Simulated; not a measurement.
# Simulated STM of Rh(100)-c(2x2)-S, hollow site

What would an STM show on Rh(100)-c(2x2)-S, hollow site at several biases?

Method: plane-wave DFT, PBEsol, built-in PAW, in the first sound run; inputs show where later runs differ.

## Step 1: Set-up

The cell holds 9 atoms: 8 Rh and 1 S. Its edges and angles: a = 3.800 Å, b = 3.800 Å, c = 24.354 Å, α = 90.0°, β = 90.0°, γ = 90.0°. Vacuum lies along c.

Coordinates:

```cif
data_structure
_symmetry_space_group_name_H-M 'P 1'
_symmetry_Int_Tables_number 1
_cell_length_a 3.8000
_cell_length_b 3.8000
_cell_length_c 24.3538
_cell_angle_alpha 90.000
_cell_angle_beta 90.000
_cell_angle_gamma 90.000
_cell_volume 351.67
loop_
_atom_site_label
_atom_site_type_symbol
_atom_site_fract_x
_atom_site_fract_y
_atom_site_fract_z
_atom_site_occupancy
Rh1 Rh 0.00000 0.50000 0.34902 1
Rh2 Rh 0.50000 0.00000 0.34902 1
Rh3 Rh 0.00000 0.00000 0.42704 1
Rh4 Rh 0.50000 0.50000 0.42704 1
Rh5 Rh 0.00000 0.50000 0.50506 1
Rh6 Rh 0.50000 0.00000 0.50506 1
Rh7 Rh 0.00000 0.00000 0.58307 1
Rh8 Rh 0.50000 0.50000 0.58307 1
S9 S 0.50000 0.00000 0.65098 1
```

## Step 2: Relaxing the slab

The structure is relaxed first, because levels and dipoles at a surface follow the positions of the outer atoms.

input.yaml

```yaml
crystal:
  lattice:
    - [3.8, 0.0, 0.0]
    - [0.0, 3.8, 0.0]
    - [0.0, 0.0, 24.3537641912]
  atoms:
    - { symbol: Rh, position: [0.0, 0.5, 0.3490220211] }
    - { symbol: Rh, position: [0.5, 0.0, 0.3490220211] }
    - { symbol: Rh, position: [0.0, 0.0, 0.4270387082] }
    - { symbol: Rh, position: [0.5, 0.5, 0.4270387082] }
    - { symbol: Rh, position: [0.0, 0.5, 0.5050553953] }
    - { symbol: Rh, position: [0.5, 0.0, 0.5050553953] }
    - { symbol: Rh, position: [0.0, 0.0, 0.5830720823] }
    - { symbol: Rh, position: [0.5, 0.5, 0.5830720823] }
    - { symbol: S, position: [0.5, 0.0, 0.6509779789] }
kpoints:
  mp_grid: { grid: [7, 7, 1] }
hamiltonian:
  xc: pbesol
scf:
  occupations: { method: fermi_dirac, width: 0.1 }
  convergence: { dr2_threshold: 1.0e-08 }
efield:
  axis: 3
  dipole_correction: true
  ramp_position: 0.97
  ramp_width: 0.06
relax:
  f_tol: 0.015
  max_steps: 90
  constraints: [{ sites: [0, 1, 2, 3] }]
output:
  write_potential: true
  write_density: true
  volumetric_format: npy
```

Run with:

```bash
dft run input.yaml --threads 4 --pin off --max-ram 6144MiB --backend cpu --events-out ev --progress --plain --runs-dir out
```

Numbers of over 12 decimals in the logs are rounded to 6 here.

The program printed:

```text
Engine: dft, aarch64-unknown-linux-gnu
Pseudopotentials: kind: paw
Pseudopotential: Rh, paw, valence charge 17, recommended cutoff 420 eV (normal), Rh.paw
Pseudopotential: S, paw, valence charge 6, recommended cutoff 420 eV (normal), S.paw
Functional definition: PBEsol
  exchange = pbesol_x
  correlation = pbesol_c
Crystal: 9 atoms, lattice volume = 351.668 Å³
Basis set: ecut = 420 eV, 6873 PW (Γ), exchange–correlation on 54×54×360 points (8 copies of the dense FFT grid, shifted against one another)
Bands: 86, of which v1, the nominal top of the filled ones, is band 71 counted from 1 (70 counted from 0)
Symmetry: 8 space group operations
Space group: P4mm (ITA 99), of the structure as read, at distance tolerance 7.1e-5 Å
k-points: 10 of 49
Non-local potential: Rh, projectors of the file, l = 0: 3, l = 1: 2, l = 2: 2, l = 3: 1
Non-local potential: S, projectors of the file, l = 0: 2, l = 1: 2, l = 2: 2
PAW form: soft (Blöchl's): semilocal exchange-correlation on the pseudo side does not see the compensation charge
PAW frozen core: Rh, regenerated for the run's functional, and the local potential with it (the file was generated under x = pbe(κ = 0.804, μ = 0.219515), c = pbe(β = 0.066725))
PAW frozen core: S, regenerated for the run's functional, and the local potential with it (the file was generated under x = pbe(κ = 0.804, μ = 0.219515), c = pbe(β = 0.066725))
PAW one-centre angular grid: Rh, 590 points (default); XC on 64 Gauss nodes
PAW one-centre angular grid: S, 110 points (default); XC on 64 Gauss nodes
Initial density: superposition of atomic densities (neutral atoms: chi_scale 0, normalization atom), corrected by the library's trained network
Initial wavefunctions: pseudopotential atomic-orbital guess
Functional: x = pbesol(κ = 0.804, μ = 0.123457), c = pbesol(β = 0.046)
SCF iter   1: F=—  HF=-51592.509830 eV  |F-HF|=—  |Δ(HF+E_count)|=         —  Δρ=1.10e-2  dr2=2.98e0  ethr=1.77e-3  p=0.016 e·Å  D=8.27e-3 V/Å  ΔV_dip=-0.20 eV  dr2_dipole=8.40e-1  V_vac-E_F(+/−)=4.66/4.86 eV  ⟨swp⟩=8.4  Hψ=4141  notcnv=0  defer=8
efield: sawtooth ramp at fractional position 0.9700 (set: `efield.ramp_position`, or a place that a band, a saddle search or an elastic batch's reference lends), width 0.0600; the density the first Hamiltonian is built on has a dipole p = 0.016 e·Å; the dipole correction subtracts the counter field D = 8.27e-3 V/Å, which shifts the + side's vacuum level by -0.20 eV against the − side's; the planar-averaged density in the ramp window peaks in size at 5.2e-6 e/Å³
preconditioner: auto → LDOS  [metal: Δε(μ)=0.050 eV  Ē_g=5.810 eV  σ=0.100 eV  W_gap=0.12  n_scr=74 (ndim 8)  ℏωp=17.5 eV  f_vac=0.585  D(μ)=11.95/eV (n_scr^D=106)  β→1.0]
SCF iter   2: F=—  HF=-51592.438759 eV  |F-HF|=—  |Δ(HF+E_count)|=   7.11e-2  Δρ=6.30e-3  dr2=1.36e-1  ethr=1.77e-3  p=-0.006 e·Å  D=-2.98e-3 V/Å  ΔV_dip=0.07 eV  dr2_dipole=4.28e-3  V_vac-E_F(+/−)=5.25/5.18 eV  ⟨swp⟩=2.2  Hψ=1065  notcnv=0  defer=15
SCF iter   3: F=—  HF=-51592.417350 eV  |F-HF|=—  |Δ(HF+E_count)|=   2.14e-2  Δρ=2.30e-3  dr2=2.22e-2  ethr=9.55e-5  p=-0.006 e·Å  D=-2.98e-3 V/Å  ΔV_dip=0.07 eV  dr2_dipole=8.56e-4  V_vac-E_F(+/−)=5.21/5.13 eV  ⟨swp⟩=3.0  Hψ=1971  notcnv=0  defer=15
SCF iter   4: F=—  HF=-51592.413442 eV  |F-HF|=—  |Δ(HF+E_count)|=   3.91e-3  Δρ=4.99e-4  dr2=2.28e-3  ethr=1.57e-5  p=-0.003 e·Å  D=-1.78e-3 V/Å  ΔV_dip=0.04 eV  dr2_dipole=2.39e-5  V_vac-E_F(+/−)=5.20/5.16 eV  ⟨swp⟩=2.2  Hψ=1305  notcnv=0  defer=15
SCF iter   5: F=—  HF=-51592.413361 eV  |F-HF|=—  |Δ(HF+E_count)|=   8.11e-5  Δρ=2.19e-4  dr2=3.22e-4  ethr=1.61e-6  p=-0.002 e·Å  D=-1.28e-3 V/Å  ΔV_dip=0.03 eV  dr2_dipole=1.79e-6  V_vac-E_F(+/−)=5.21/5.18 eV  ⟨swp⟩=2.2  Hψ=1242  notcnv=0  defer=15
SCF iter   6: F=—  HF=-51592.413372 eV  |F-HF|=—  |Δ(HF+E_count)|=   1.06e-5  Δρ=7.60e-5  dr2=3.11e-5  ethr=2.27e-7  p=-0.002 e·Å  D=-9.72e-4 V/Å  ΔV_dip=0.02 eV  dr2_dipole=5.11e-9  V_vac-E_F(+/−)=5.21/5.19 eV  ⟨swp⟩=2.0  Hψ=1074  notcnv=0  defer=15
SCF iter   7: F=—  HF=-51592.413372 eV  |F-HF|=—  |Δ(HF+E_count)|=   2.07e-7  Δρ=2.00e-5  dr2=1.42e-6  ethr=2.19e-8  p=-0.002 e·Å  D=-7.89e-4 V/Å  ΔV_dip=0.02 eV  dr2_dipole=1.87e-10  V_vac-E_F(+/−)=5.21/5.19 eV  ⟨swp⟩=2.1  Hψ=1252  notcnv=0  defer=14
SCF iter   8: F=—  HF=-51592.412878 eV  |F-HF|=—  |Δ(HF+E_count)|=   4.94e-4  Δρ=7.00e-6  dr2=3.54e-7  ethr=9.98e-10  p=-0.001 e·Å  D=-7.48e-4 V/Å  ΔV_dip=0.02 eV  dr2_dipole=4.46e-10  V_vac-E_F(+/−)=5.21/5.19 eV  ⟨swp⟩=2.5  Hψ=1719  notcnv=0  defer=14
SCF iter   9: F=—  HF=-51592.412879 eV  |F-HF|=—  |Δ(HF+E_count)|=   3.36e-7  Δρ=2.59e-6  dr2=2.91e-8  ethr=2.49e-10  p=-0.001 e·Å  D=-7.35e-4 V/Å  ΔV_dip=0.02 eV  dr2_dipole=8.02e-11  V_vac-E_F(+/−)=5.21/5.19 eV  ⟨swp⟩=2.0  Hψ=1218  notcnv=0  defer=14
SCF iter  10: F=-51592.412879 eV  HF=-51592.412879 eV  |F-HF|=1.62e-8  |Δ(HF+E_count)|=   6.92e-8  Δρ=8.93e-7  dr2=4.12e-9  ethr=7.04e-12  p=-0.001 e·Å  D=-7.24e-4 V/Å  ΔV_dip=0.02 eV  dr2_dipole=3.18e-10  V_vac-E_F(+/−)=5.21/5.19 eV  ⟨swp⟩=10.0  Hψ=6366  notcnv=0
SCF 1 converged in 10 iterations: F = -51592.412879 eV  dr2 = 4.12e-9
  greatest PAW one-centre occupation: 1.000 electrons in one spin orbital (limit 2), on the Rh atom at site 4 (counted from 0), in its partial waves of l = 0
relax step   1: F+E_penalty+E_count = -51592.41287864 eV  Δ(F+E_penalty+E_count) = +0.000e0 eV  max|allowed force component| = 3.092e0 eV/Å  Δτ_max = 0.0000 Å  (10 SCF iters, accepted)
Initial density: handed on by an earlier stage of this run
Initial wavefunctions: those handed on with the density
iter 1 solved again at ethr=8.50e-5 eV; its pass at ethr=3.10e-3 eV (dr2=1.21e-1 eV) is discarded
SCF iter   1: F=—  HF=-51592.902442 eV  |F-HF|=—  |Δ(HF+E_count)|=         —  Δρ=5.22e-3  dr2=1.33e-1  ethr=8.50e-5  p=-0.001 e·Å  D=-7.24e-4 V/Å  ΔV_dip=0.02 eV  dr2_dipole=9.45e-3  V_vac-E_F(+/−)=5.21/5.19 eV  ⟨swp⟩=1.9  Hψ=3221  notcnv=0  defer=14
efield: sawtooth ramp at fractional position 0.9700 (set: `efield.ramp_position`, or a place that a band, a saddle search or an elastic batch's reference lends), width 0.0600; the density the first Hamiltonian is built on has a dipole p = -0.001 e·Å; the dipole correction subtracts the counter field D = -7.24e-4 V/Å, which shifts the + side's vacuum level by +0.02 eV against the − side's; the planar-averaged density in the ramp window peaks in size at 3.7e-6 e/Å³
preconditioner: auto → LDOS  [metal: Δε(μ)=0.044 eV  Ē_g=5.971 eV  σ=0.100 eV  W_gap=0.11  n_scr=74 (ndim 8)  ℏωp=17.5 eV  f_vac=0.590  D(μ)=11.74/eV (n_scr^D=98)  β→1.0]
[...]
SCF iter   7: F=—  HF=-51593.020536 eV  |F-HF|=—  |Δ(HF+E_count)|=   4.99e-4  Δρ=1.19e-5  dr2=9.13e-7  ethr=5.33e-9  p=0.007 e·Å  D=3.54e-3 V/Å  ΔV_dip=-0.09 eV  dr2_dipole=2.39e-9  V_vac-E_F(+/−)=5.03/5.12 eV  ⟨swp⟩=2.1  Hψ=1177  notcnv=0  defer=14
SCF iter   8: F=—  HF=-51593.020536 eV  |F-HF|=—  |Δ(HF+E_count)|=   6.08e-7  Δρ=3.75e-6  dr2=4.88e-8  ethr=6.43e-10  p=0.007 e·Å  D=3.50e-3 V/Å  ΔV_dip=-0.09 eV  dr2_dipole=6.95e-10  V_vac-E_F(+/−)=5.03/5.12 eV  ⟨swp⟩=2.0  Hψ=1245  notcnv=0  defer=14
SCF iter   9: F=-51593.020536 eV  HF=-51593.020536 eV  |F-HF|=2.13e-8  |Δ(HF+E_count)|=   1.19e-7  Δρ=9.25e-7  dr2=5.23e-9  ethr=7.04e-12  p=0.007 e·Å  D=3.49e-3 V/Å  ΔV_dip=-0.08 eV  dr2_dipole=1.75e-9  V_vac-E_F(+/−)=5.03/5.12 eV  ⟨swp⟩=10.2  Hψ=6494  notcnv=0
SCF 3 converged in 9 iterations: F = -51593.020536 eV  dr2 = 5.23e-9
relax step   3: F+E_penalty+E_count = -51593.02053633 eV  Δ(F+E_penalty+E_count) = -1.300e-1 eV  max|allowed force component| = 1.052e-1 eV/Å  Δτ_max = 0.1944 Å  (9 SCF iters, accepted)
[...]
relax step   4: F+E_penalty+E_count = -51593.02231189 eV  Δ(F+E_penalty+E_count) = -1.776e-3 eV  max|allowed force component| = 6.798e-2 eV/Å  Δτ_max = 0.0335 Å  (8 SCF iters, accepted)
SCF iter   1: F=—  HF=-51593.023834 eV  |F-HF|=—  |Δ(HF+E_count)|=         —  Δρ=9.33e-4  dr2=3.72e-3  ethr=1.59e-5  p=0.007 e·Å  D=3.69e-3 V/Å  ΔV_dip=-0.09 eV  dr2_dipole=8.65e-4  V_vac-E_F(+/−)=5.02/5.11 eV  ⟨swp⟩=2.4  Hψ=1604  notcnv=0  defer=14
efield: sawtooth ramp at fractional position 0.9700 (set: `efield.ramp_position`, or a place that a band, a saddle search or an elastic batch's reference lends), width 0.0600; the density the first Hamiltonian is built on has a dipole p = 0.007 e·Å; the dipole correction subtracts the counter field D = 3.69e-3 V/Å, which shifts the + side's vacuum level by -0.09 eV against the − side's; the planar-averaged density in the ramp window peaks in size at 4.3e-6 e/Å³
preconditioner: auto → LDOS  [metal: Δε(μ)=0.033 eV  Ē_g=6.095 eV  σ=0.100 eV  W_gap=0.08  n_scr=74 (ndim 8)  ℏωp=17.5 eV  f_vac=0.596  D(μ)=11.06/eV (n_scr^D=82)  β→1.0]
SCF iter   2: F=—  HF=-51593.023628 eV  |F-HF|=—  |Δ(HF+E_count)|=   2.06e-4  Δρ=4.17e-4  dr2=6.12e-4  ethr=2.62e-6  p=0.007 e·Å  D=3.59e-3 V/Å  ΔV_dip=-0.09 eV  dr2_dipole=2.85e-5  V_vac-E_F(+/−)=5.03/5.11 eV  ⟨swp⟩=2.2  Hψ=1467  notcnv=0  defer=14
SCF iter   3: F=—  HF=-51593.023546 eV  |F-HF|=—  |Δ(HF+E_count)|=   8.17e-5  Δρ=1.71e-4  dr2=1.23e-4  ethr=4.31e-7  p=0.007 e·Å  D=3.73e-3 V/Å  ΔV_dip=-0.09 eV  dr2_dipole=5.10e-6  V_vac-E_F(+/−)=5.02/5.11 eV  ⟨swp⟩=2.0  Hψ=1385  notcnv=0  defer=14
SCF iter   4: F=—  HF=-51593.023516 eV  |F-HF|=—  |Δ(HF+E_count)|=   3.07e-5  Δρ=2.36e-5  dr2=4.65e-6  ethr=8.67e-8  p=0.007 e·Å  D=3.64e-3 V/Å  ΔV_dip=-0.09 eV  dr2_dipole=3.28e-9  V_vac-E_F(+/−)=5.03/5.11 eV  ⟨swp⟩=3.4  Hψ=1717  notcnv=0  defer=14
SCF iter   5: F=—  HF=-51593.022998 eV  |F-HF|=—  |Δ(HF+E_count)|=   5.18e-4  Δρ=7.67e-6  dr2=6.59e-7  ethr=3.28e-9  p=0.007 e·Å  D=3.61e-3 V/Å  ΔV_dip=-0.09 eV  dr2_dipole=6.00e-8  V_vac-E_F(+/−)=5.03/5.11 eV  ⟨swp⟩=2.0  Hψ=1366  notcnv=0  defer=14
SCF iter   6: F=—  HF=-51593.022998 eV  |F-HF|=—  |Δ(HF+E_count)|=   8.40e-7  Δρ=2.84e-6  dr2=6.19e-8  ethr=4.64e-10  p=0.007 e·Å  D=3.61e-3 V/Å  ΔV_dip=-0.09 eV  dr2_dipole=3.44e-10  V_vac-E_F(+/−)=5.03/5.11 eV  ⟨swp⟩=2.0  Hψ=1256  notcnv=0  defer=14
SCF iter   7: F=-51593.022999 eV  HF=-51593.022999 eV  |F-HF|=2.67e-8  |Δ(HF+E_count)|=   1.90e-7  Δρ=1.27e-6  dr2=4.78e-9  ethr=7.04e-12  p=0.007 e·Å  D=3.61e-3 V/Å  ΔV_dip=-0.09 eV  dr2_dipole=9.68e-12  V_vac-E_F(+/−)=5.03/5.11 eV  ⟨swp⟩=10.0  Hψ=6462  notcnv=0
SCF 5 converged in 7 iterations: F = -51593.022999 eV  dr2 = 4.78e-9
relax step   5: F+E_penalty+E_count = -51593.02299863 eV  Δ(F+E_penalty+E_count) = -6.867e-4 eV  max|allowed force component| = 6.054e-3 eV/Å  Δτ_max = 0.0118 Å  (7 SCF iters, accepted)
NSCF: frozen V_eff on 10 k-points
the band table was solved once a step of the walk had ended and its energy, with any forces and stress, was formed, with the checks that follow a solve (4654 applications of the Hamiltonian). They found nothing against the state; the energy, forces and stress were not computed again (output.eigenvalues in the input reference)
WARN: The output density's exchange-correlation potential varies sharply where the density is thin. Do not read a vacuum level from v_tot or v_xc, or from such a field of the output density. On a cell that repeats whose density bears no net charge and no dipole along the vacuum's axis use v_es (v_loc + v_h of the components); under efield.dipole_correction with no amplitude use v_es + v_field, which holds any externa [...]
SCF converged after 7 iterations
Free energy (F): -51593.022999 eV
Harris-Foulkes:  -51593.022999 eV  (|F-HF|=2.67e-8)
Internal energy: -51592.646609 eV  (E = F + TS)
E sigma→0 (E₀):  -51592.834804 eV
Entropy (-TS):   -0.376390 eV (-41.821 meV/atom)
Fermi energy:    4.125377 eV
Dipole field:    D = 0.003608 V/Å  (p = 0.007013 e·Å, saw-weighted, corrected)
Work function:   Φ+ = 5.0266 eV   Φ− = 5.1144 eV
Levels:          The Fermi level and band energies are counted from a zero that moves with the ramp; work functions are not
--- Per-component energies (eV) ---
  E_band       = -3161.960628
  E_kinetic    = 4692.167255
  E_local      = -248998.624911  (includes V_loc(G=0)·N_el)
  E_nonlocal   = 2886.385735
  E_hartree    = 121372.841914
  E_xc         = -1856.394883
  E_vxc        = -2304.869605  (∫ρ·V_xc dr)
  E_paw        = -28777.940613  (= ΣΔE_a)
  E_vpaw       = -2183.047976  (= ΣTr[D̂ρ^β])
  E_aug_tail   = 0.006481  (compensation charges beyond the density's cutoff)
  E_efield     = 0.000013  (sawtooth field / dipole correction)
  E_vefield    = 0.341550  (∫n·V_field dr)
  E_ewald      = 99086.640854
  E_core_change = 2.271547  (= ΣΔE_core)
  E_smearing   = -0.376390  (= −TS)
  E_closure    = -0.000000  (closes the sum)
  Σ components = -51593.022999   (vs F -51593.022999, Δ=0.00e0)
--- Forces (eV/Å), atoms counted from 1 ---
  atom   1  Rh     0.00000000     0.00000000     0.68950506
  atom   2  Rh    -0.00000000     0.00000000     0.78178554
  atom   3  Rh     0.00000000     0.00000000    -0.73498326
  atom   4  Rh     0.00000000     0.00000000    -0.73498326
  atom   5  Rh     0.00000000     0.00000000     0.00303185
  atom   6  Rh     0.00000000     0.00000000    -0.00605401
  atom   7  Rh     0.00000000     0.00000000    -0.00053928
  atom   8  Rh    -0.00000000     0.00000000    -0.00053928
  atom   9  S      0.00000000     0.00000000     0.00271941
  max |Σ_I F_I| component: 5.72e-5 eV/Å
--- Band table (eV; the first three rows and the last of 10) ---
  k-point 0: bands = [... 67 lower, 4.2106, 4.2547, 4.6892, 4.6892, 4.7192, 4.7465, 5.0445, 5.0609, ... 11 higher]
  k-point 1: bands = [... 67 lower, 4.0413, 4.1974, 4.3194, 4.3330, 4.5652, 4.6901, 4.7380, 4.7948, ... 11 higher]
  k-point 2: bands = [... 67 lower, 3.5810, 3.6435, 3.8751, 3.9917, 4.1102, 4.1531, 4.2556, 4.5866, ... 11 higher]
  k-point 9: bands = [... 67 lower, 3.7320, 3.7351, 3.9043, 4.2266, 4.3547, 4.3855, 4.5507, 4.5569, ... 11 higher]
--- Relaxed structure (5 steps of the walk, 5 accepted, 0 SCFs on fresh bases) ---
  F+E_penalty+E_count = -51593.02299863 eV   max|allowed force component| = 6.054e-3 eV/Å
  atoms:
    - { symbol: Rh, position: [0.0, 0.5, 0.349022] }
    - { symbol: Rh, position: [0.5, 0.0, 0.349022] }
    - { symbol: Rh, position: [0.0, 0.0, 0.4270387082] }
    - { symbol: Rh, position: [0.5, 0.5, 0.4270387082] }
    - { symbol: Rh, position: [0, 0.5, 0.503648] }
    - { symbol: Rh, position: [0.5, 0.0, 0.502251] }
    - { symbol: Rh, position: [0, 0.0, 0.582717] }
    - { symbol: Rh, position: [0.5, 0.5, 0.582717] }
    - { symbol: S, position: [0.5, 0.0, 0.635811] }
```

Wall time 39 s (4 threads of Arm Neoverse V2, shared host); peak memory 0.97 GiB.

The steps of the relaxation:

```csv
step,energy less that of the first step (eV),largest force component (eV/Å)
1,0.0000,3.0925
2,-0.4777,1.3746
3,-0.6077,0.1052
4,-0.6094,0.0680
5,-0.6101,0.0061
```

Forces are held to the 8 operations that the run works with; a distortion that breaks them can't arise in this run.

The atoms that moved most (Å):

```csv
atom,dx,dy,dz,length
S9,0.000,0.000,-0.369,0.369
Rh6,0.000,0.000,-0.068,0.068
Rh5,0.000,0.000,-0.034,0.034
Rh8,0.000,0.000,-0.009,0.009
Rh7,0.000,0.000,-0.009,0.009
```

This step gave:

```
energy at zero smearing        : -51592.8348 eV
work function, upper face      : 5.027 eV
work function, lower face      : 5.114 eV
dipole along the normal        : 0.007013 e·Å
step between the vacuum levels : -0.08788 eV
```

The relaxation took 5 steps and lowered the energy by 0.61 eV; the largest force on the free atoms ends at 0.0061 eV/Å.

The work function of the upper face is 5.03 eV.

(Continued in part 2 of 4.)

[Logs are printed without paths, hosts, clocks, repeated set-up lines and the standing remarks that a program may print on its own settings, such as how far it seeks lower states.]

[Hosts, paths, dates, database ids (printed as entryN), source tags and the programs' standing remarks are cut or masked in the printed files.]
